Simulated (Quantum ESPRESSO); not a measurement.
# Al(100) under a row of overlayers, part 5 of 8

Wanted: work-function changes of Al(100) along a row of adsorbates.

Quantum ESPRESSO 7.5; plane-wave DFT, PBE, GBRV ultrasoft pseudopotentials.

So far. Step 6 (Self-consistent run, O overlayer): Inside the slab this potential holds the local part of the pseudopotentials, which can be repulsive at the nuclei; only its value in the vacuum has a meaning of its own. Step 7 (Projections on atomic orbitals, O overlayer): The atomic orbitals miss 1.3 % of the occupied states; for empty states the projections can miss much more.

## 8. Relaxing the ions, Se overlayer

System of this step: Al(100), 5 layers, one monolayer of Se on hollow sites. The cell holds 6 atoms: 5 Al and 1 Se. Cell: a = 2.864 Å, b = 2.864 Å, c = 27.100 Å, α = 90.0°, β = 90.0°, γ = 90.0°. It derives from Al. Vacuum lies along c.

Input file Se.relax.in:

```
&control
  prefix = 'Se.relax'
  outdir = './out'
  pseudo_dir = './pseudo'
  nstep = 40
  forc_conv_thr = 0.001
  calculation = 'relax'
/
&system
  ibrav = 0
  nat = 6
  ntyp = 2
  ecutwfc = 40
  ecutrho = 200
  occupations = 'smearing'
  smearing = 'mv'
  degauss = 0.02
/
&electrons
  conv_thr = 1e-07
  mixing_beta = 0.4
  electron_maxstep = 120
  mixing_mode = 'local-TF'
/
&ions
/
ATOMIC_SPECIES
  Al  26.9815  al_pbe_v1.uspp.F.UPF
  Se  78.9710  se_pbe_v1.uspp.F.UPF
CELL_PARAMETERS angstrom
  2.86378246380552 0.00000000000000 0.00000000000000
  0.00000000000000 2.86378246380552 0.00000000000000
  0.00000000000000 0.00000000000000 27.10000000000000
ATOMIC_POSITIONS crystal
  Al  0.000000000000 0.000000000000 0.306273062731 0 0 0
  Al  0.500000000000 0.500000000000 0.380996309963 0 0 0
  Al  0.000000000000 0.000000000000 0.455719557196 0 0 0
  Al  0.500000000000 0.500000000000 0.530442804428
  Al  0.000000000000 0.000000000000 0.605166051661
  Se  0.500000000000 0.500000000000 0.653383906587
K_POINTS automatic
  8 8 1 0 0 0
```

Started as:

```console
$ OMP_NUM_THREADS=1 mpirun -n 4 pw.x -nk 4 -in Se.relax.in > Se.relax.out
```

Log:

```text
[banner, memory and clock lines left out]
Program PWSCF v.7.5 starts
[...]
Message from routine setup:
[...]
number of electrons       =        21.00
     number of Kohn-Sham states=           15
     kinetic-energy cutoff     =      40.0000  Ry
     charge density cutoff     =     200.0000  Ry
[...]
number of k points=    15  Marzari-Vanderbilt smearing, width (Ry)=  0.0200
[...]
Dense  grid:    71623 G-vectors     FFT dimensions: (  25,  25, 240)
[...]
negative rho (up, down):  2.184E-04 0.000E+00
     Starting wfcs are   24 randomized atomic wfcs
[...]
negative rho (up, down):  1.710E-06 0.000E+00
[...]
estimated scf accuracy    <       0.43360511 Ry
[...]
negative rho (up, down):  5.992E-05 0.000E+00
[...]
estimated scf accuracy    <       0.25792176 Ry
[...]
negative rho (up, down):  5.339E-06 0.000E+00
[...]
estimated scf accuracy    <       0.01521586 Ry
[...]
negative rho (up, down):  1.544E-05 0.000E+00
[...]
estimated scf accuracy    <       0.00902878 Ry
[...]
negative rho (up, down):  4.405E-05 0.000E+00
[...]
estimated scf accuracy    <       0.00665583 Ry
[...]
negative rho (up, down):  2.358E-06 0.000E+00
[...]
estimated scf accuracy    <       0.00316663 Ry
[...]
negative rho (up, down):  7.775E-04 0.000E+00
[...]
estimated scf accuracy    <       0.00164950 Ry
[...]
negative rho (up, down):  5.147E-03 0.000E+00
[...]
estimated scf accuracy    <       0.00112794 Ry
[...]
negative rho (up, down):  2.446E-03 0.000E+00
[...]
estimated scf accuracy    <       0.00047872 Ry
[...]
negative rho (up, down):  5.046E-03 0.000E+00
[...]
estimated scf accuracy    <       0.00031870 Ry
[...]
negative rho (up, down):  1.272E-03 0.000E+00
[...]
estimated scf accuracy    <       0.00005622 Ry
[...]
negative rho (up, down):  6.825E-04 0.000E+00
[...]
estimated scf accuracy    <       0.00000725 Ry
[...]
negative rho (up, down):  3.386E-04 0.000E+00
[...]
estimated scf accuracy    <       0.00000151 Ry
[...]
negative rho (up, down):  3.370E-04 0.000E+00
[...]
estimated scf accuracy    <       0.00000016 Ry
[...]
negative rho (up, down):  3.285E-04 0.000E+00
[...]
the Fermi energy is     1.3981 ev
!    total energy              =     -77.04440965 Ry
     estimated scf accuracy    <       0.00000008 Ry
     smearing contrib. (-TS)   =       0.00056296 Ry
     internal energy E=F+TS    =     -77.04497261 Ry
[...]
one-electron contribution =    -494.16706168 Ry
     hartree contribution      =     252.95037810 Ry
     xc contribution           =     -51.37858570 Ry
     ewald contribution        =     215.55029667 Ry
     convergence has been achieved in  15 iterations
     negative rho (up, down):  3.285E-04 0.000E+00
[...]
Total force =     0.116045     Total SCF correction =     0.000185
[...]
negative rho (up, down):  3.209E-04 0.000E+00
[...]
negative rho (up, down):  3.516E-04 0.000E+00
[...]
estimated scf accuracy    <       0.02448604 Ry
[...]
negative rho (up, down):  3.890E-04 0.000E+00
[...]
estimated scf accuracy    <       0.00554134 Ry
[...]
negative rho (up, down):  3.870E-04 0.000E+00
[...]
estimated scf accuracy    <       0.00008984 Ry
[...]
negative rho (up, down):  3.941E-04 0.000E+00
[...]
estimated scf accuracy    <       0.00005055 Ry
[...]
negative rho (up, down):  3.879E-04 0.000E+00
[...]
estimated scf accuracy    <       0.00008045 Ry
[...]
negative rho (up, down):  3.785E-04 0.000E+00
[...]
estimated scf accuracy    <       0.00000063 Ry
[...]
negative rho (up, down):  3.638E-04 0.000E+00
[...]
estimated scf accuracy    <       0.00000051 Ry
[...]
negative rho (up, down):  3.332E-04 0.000E+00
[...]
the Fermi energy is     1.4112 ev
!    total energy              =     -77.05657758 Ry
     estimated scf accuracy    <       0.00000007 Ry
     smearing contrib. (-TS)   =       0.00050805 Ry
     internal energy E=F+TS    =     -77.05708563 Ry
[...]
one-electron contribution =    -490.97369060 Ry
     hartree contribution      =     251.34209535 Ry
     xc contribution           =     -51.33409672 Ry
     ewald contribution        =     213.90860634 Ry
     convergence has been achieved in   8 iterations
     negative rho (up, down):  3.332E-04 0.000E+00
[...]
Total force =     0.094136     Total SCF correction =     0.000100
[...]
WARNING: bfgs curvature condition failed, Theta= 0.987
[...]
negative rho (up, down):  3.191E-04 0.000E+00
[...]
negative rho (up, down):  3.415E-04 0.000E+00
[...]
estimated scf accuracy    <       0.01432467 Ry
[...]
negative rho (up, down):  3.868E-04 0.000E+00
[...]
estimated scf accuracy    <       0.00412411 Ry
[...]
negative rho (up, down):  3.894E-04 0.000E+00
[...]
estimated scf accuracy    <       0.00003208 Ry
[...]
negative rho (up, down):  3.865E-04 0.000E+00
[...]
estimated scf accuracy    <       0.00001218 Ry
[...]
negative rho (up, down):  3.830E-04 0.000E+00
[...]
estimated scf accuracy    <       0.00000353 Ry
[...]
negative rho (up, down):  3.675E-04 0.000E+00
[...]
estimated scf accuracy    <       0.00000070 Ry
[...]
negative rho (up, down):  3.515E-04 0.000E+00
[...]
estimated scf accuracy    <       0.00000019 Ry
[...]
negative rho (up, down):  3.358E-04 0.000E+00
[...]
estimated scf accuracy    <       0.00000008 Ry
[...]
negative rho (up, down):  3.187E-04 0.000E+00
[...]
the Fermi energy is     1.4237 ev
!    total energy              =     -77.06690918 Ry
     estimated scf accuracy    <       0.00000004 Ry
     smearing contrib. (-TS)   =       0.00101224 Ry
     internal energy E=F+TS    =     -77.06792142 Ry
[...]
one-electron contribution =    -487.39907653 Ry
     hartree contribution      =     249.54501214 Ry
     xc contribution           =     -51.29018162 Ry
     ewald contribution        =     212.07632459 Ry
     convergence has been achieved in   9 iterations
     negative rho (up, down):  3.187E-04 0.000E+00
[...]
Total force =     0.070507     Total SCF correction =     0.000420
[...]
negative rho (up, down):  2.731E-04 0.000E+00
[...]
negative rho (up, down):  3.098E-04 0.000E+00
[...]
estimated scf accuracy    <       0.03020815 Ry
[...]
negative rho (up, down):  3.621E-04 0.000E+00
[...]
estimated scf accuracy    <       0.00492492 Ry
[...]
hartree contribution      =     241.03288020 Ry
     xc contribution           =     -51.15203573 Ry
     ewald contribution        =     203.46020279 Ry
     convergence has been achieved in   9 iterations
     negative rho (up, down):  3.156E-04 0.000E+00
[...]
Total force =     0.008929     Total SCF correction =     0.000049
[...]
negative rho (up, down):  3.084E-04 0.000E+00
[...]
negative rho (up, down):  3.094E-04 0.000E+00
[...]
estimated scf accuracy    <       0.00025013 Ry
[...]
negative rho (up, down):  3.159E-04 0.000E+00
[...]
estimated scf accuracy    <       0.00011321 Ry
[...]
negative rho (up, down):  3.154E-04 0.000E+00
[...]
estimated scf accuracy    <       0.00000619 Ry
[...]
negative rho (up, down):  3.174E-04 0.000E+00
[...]
estimated scf accuracy    <       0.00000286 Ry
[...]
negative rho (up, down):  3.177E-04 0.000E+00
[...]
estimated scf accuracy    <       0.00000026 Ry
[...]
negative rho (up, down):  3.165E-04 0.000E+00
[...]
estimated scf accuracy    <       0.00000005 Ry
[...]
negative rho (up, down):  3.152E-04 0.000E+00
[...]
estimated scf accuracy    <          6.1E-09 Ry
[...]
negative rho (up, down):  3.111E-04 0.000E+00
[...]
estimated scf accuracy    <          4.2E-09 Ry
[...]
negative rho (up, down):  3.077E-04 0.000E+00
[...]
the Fermi energy is     1.4580 ev
!    total energy              =     -77.08499007 Ry
     estimated scf accuracy    <          2.2E-09 Ry
     smearing contrib. (-TS)   =      -0.00092867 Ry
     internal energy E=F+TS    =     -77.08406139 Ry
[...]
one-electron contribution =    -468.95397142 Ry
     hartree contribution      =     240.29792012 Ry
     xc contribution           =     -51.14684681 Ry
     ewald contribution        =     202.71883672 Ry
     convergence has been achieved in   9 iterations
     negative rho (up, down):  3.077E-04 0.000E+00
[...]
Total force =     0.005837     Total SCF correction =     0.000059
[...]
negative rho (up, down):  3.038E-04 0.000E+00
[...]
negative rho (up, down):  3.049E-04 0.000E+00
[...]
estimated scf accuracy    <       0.00009605 Ry
[...]
negative rho (up, down):  3.115E-04 0.000E+00
[...]
estimated scf accuracy    <       0.00004972 Ry
[...]
negative rho (up, down):  3.118E-04 0.000E+00
[...]
estimated scf accuracy    <       0.00000903 Ry
[...]
negative rho (up, down):  3.148E-04 0.000E+00
[...]
estimated scf accuracy    <       0.00000338 Ry
[...]
negative rho (up, down):  3.140E-04 0.000E+00
[...]
estimated scf accuracy    <       0.00000011 Ry
[...]
negative rho (up, down):  3.119E-04 0.000E+00
[...]
estimated scf accuracy    <       0.00000005 Ry
[...]
negative rho (up, down):  3.084E-04 0.000E+00
[...]
estimated scf accuracy    <       0.00000001 Ry
[...]
negative rho (up, down):  3.017E-04 0.000E+00
[...]
the Fermi energy is     1.4582 ev
!    total energy              =     -77.08508144 Ry
     estimated scf accuracy    <          1.9E-09 Ry
     smearing contrib. (-TS)   =      -0.00078438 Ry
     internal energy E=F+TS    =     -77.08429707 Ry
[...]
one-electron contribution =    -467.67846224 Ry
     hartree contribution      =     239.66139674 Ry
     xc contribution           =     -51.14188559 Ry
     ewald contribution        =     202.07465403 Ry
     convergence has been achieved in   8 iterations
     negative rho (up, down):  3.017E-04 0.000E+00
[...]
Total force =     0.006068     Total SCF correction =     0.000059
[...]
negative rho (up, down):  2.997E-04 0.000E+00
[...]
negative rho (up, down):  2.983E-04 0.000E+00
[...]
estimated scf accuracy    <       0.00002233 Ry
[...]
negative rho (up, down):  2.995E-04 0.000E+00
[...]
estimated scf accuracy    <       0.00001958 Ry
[...]
negative rho (up, down):  3.014E-04 0.000E+00
[...]
estimated scf accuracy    <       0.00000877 Ry
[...]
negative rho (up, down):  3.066E-04 0.000E+00
[...]
estimated scf accuracy    <       0.00000521 Ry
[...]
negative rho (up, down):  3.063E-04 0.000E+00
[...]
estimated scf accuracy    <       0.00000005 Ry
[...]
negative rho (up, down):  3.052E-04 0.000E+00
[...]
estimated scf accuracy    <       0.00000002 Ry
[...]
negative rho (up, down):  3.036E-04 0.000E+00
[...]
estimated scf accuracy    <       0.00000002 Ry
[...]
negative rho (up, down):  3.006E-04 0.000E+00
[...]
estimated scf accuracy    <          5.2E-09 Ry
[...]
negative rho (up, down):  2.980E-04 0.000E+00
[...]
the Fermi energy is     1.4573 ev
!    total energy              =     -77.08513829 Ry
     estimated scf accuracy    <          3.3E-10 Ry
     smearing contrib. (-TS)   =      -0.00069275 Ry
     internal energy E=F+TS    =     -77.08444555 Ry
[...]
one-electron contribution =    -466.82588907 Ry
     hartree contribution      =     239.23598846 Ry
     xc contribution           =     -51.13866423 Ry
     ewald contribution        =     201.64411929 Ry
     convergence has been achieved in   9 iterations
     negative rho (up, down):  2.980E-04 0.000E+00
[...]
Total force =     0.006449     Total SCF correction =     0.000026
[...]
negative rho (up, down):  2.954E-04 0.000E+00
[...]
negative rho (up, down):  2.937E-04 0.000E+00
[...]
estimated scf accuracy    <       0.00002587 Ry
[...]
negative rho (up, down):  2.947E-04 0.000E+00
[...]
estimated scf accuracy    <       0.00001808 Ry
[...]
negative rho (up, down):  2.960E-04 0.000E+00
[...]
estimated scf accuracy    <       0.00000458 Ry
[...]
negative rho (up, down):  2.993E-04 0.000E+00
[...]
estimated scf accuracy    <       0.00000348 Ry
[...]
negative rho (up, down):  2.995E-04 0.000E+00
[...]
estimated scf accuracy    <       0.00000011 Ry
[...]
negative rho (up, down):  2.993E-04 0.000E+00
[...]
estimated scf accuracy    <       0.00000002 Ry
[...]
negative rho (up, down):  2.987E-04 0.000E+00
[...]
estimated scf accuracy    <          9.1E-09 Ry
[...]
negative rho (up, down):  2.960E-04 0.000E+00
[...]
estimated scf accuracy    <          2.2E-09 Ry
[...]
negative rho (up, down):  2.938E-04 0.000E+00
[...]
the Fermi energy is     1.4574 ev
!    total energy              =     -77.08521761 Ry
     estimated scf accuracy    <          2.9E-10 Ry
     smearing contrib. (-TS)   =      -0.00061541 Ry
     internal energy E=F+TS    =     -77.08460220 Ry
[...]
one-electron contribution =    -465.87839443 Ry
     hartree contribution      =     238.76341239 Ry
     xc contribution           =     -51.13525044 Ry
     ewald contribution        =     201.16563028 Ry
     convergence has been achieved in   9 iterations
     negative rho (up, down):  2.938E-04 0.000E+00
[...]
Total force =     0.006663     Total SCF correction =     0.000018
[...]
negative rho (up, down):  2.887E-04 0.000E+00
[...]
negative rho (up, down):  2.872E-04 0.000E+00
[...]
estimated scf accuracy    <       0.00007115 Ry
[...]
negative rho (up, down):  2.890E-04 0.000E+00
[...]
estimated scf accuracy    <       0.00004006 Ry
[...]
negative rho (up, down):  2.901E-04 0.000E+00
[...]
estimated scf accuracy    <       0.00000899 Ry
[...]
negative rho (up, down):  2.919E-04 0.000E+00
[...]
estimated scf accuracy    <       0.00000321 Ry
[...]
negative rho (up, down):  2.921E-04 0.000E+00
[...]
estimated scf accuracy    <       0.00000011 Ry
[...]
negative rho (up, down):  2.924E-04 0.000E+00
[...]
estimated scf accuracy    <       0.00000005 Ry
[...]
negative rho (up, down):  2.919E-04 0.000E+00
[...]
estimated scf accuracy    <          7.5E-09 Ry
[...]
negative rho (up, down):  2.897E-04 0.000E+00
[...]
estimated scf accuracy    <          3.6E-09 Ry
[...]
negative rho (up, down):  2.867E-04 0.000E+00
[...]
```

Run time: 3.5 min. Hardware: 4 MPI ranks of Arm Neoverse V1, shared host; peak memory 0.65 GiB; 14 min of CPU time.

Relaxation path:

```
step  energy less that of the first step (eV)  largest force (eV/Å)
   1                                   0.0000                2.2284
   2                                  -0.1656                1.8424
   3                                  -0.3061                1.4177
   4                                  -0.4404                0.8545
   5                                  -0.5271                0.3992
   6                                  -0.5382                0.4514
   7                                  -0.5438                0.2602
   8                                  -0.5483                0.1614
   9                                  -0.5521                0.1343
  10                                  -0.5534                0.1222
  11                                  -0.5541                0.1467
  12                                  -0.5552                0.1579
  13                                  -0.5570                0.1588
  14                                  -0.5596                0.1409
  15                                  -0.5624                0.0847
  16                                  -0.5631                0.0355
  17                                  -0.5633                0.0143
```

The atoms that moved most (Å):

```
atom     dx     dy      dz  length
 Se6  0.000  0.000   0.460   0.460
 Al5  0.000  0.000  -0.111   0.111
 Al4  0.000  0.000  -0.038   0.038
```

The relaxation lowers the energy by 94 meV an atom. On the free atoms the largest force ends at 0.014 eV/Å.

Read from the output:

| Property | Result |
| --- | --- |
| free energy | -1048.8059 eV |
| Fermi energy | 1.480 eV |

(Part 5 of 8 ends here.)

[Logs are printed without paths, hosts, clocks, repeated set-up lines and the standing remarks that a program may print on its own settings, such as how far it seeks lower states.]

[Hosts, paths, dates, database ids (printed as entryN), source tags and the programs' standing remarks are cut or masked in the printed files.]

[Maps of the electrostatic potential energy from the unnamed code leave out the sawtooth potential of an applied field or a dipole correction, so their vacuum need not be flat; planar profiles and work functions include it.]
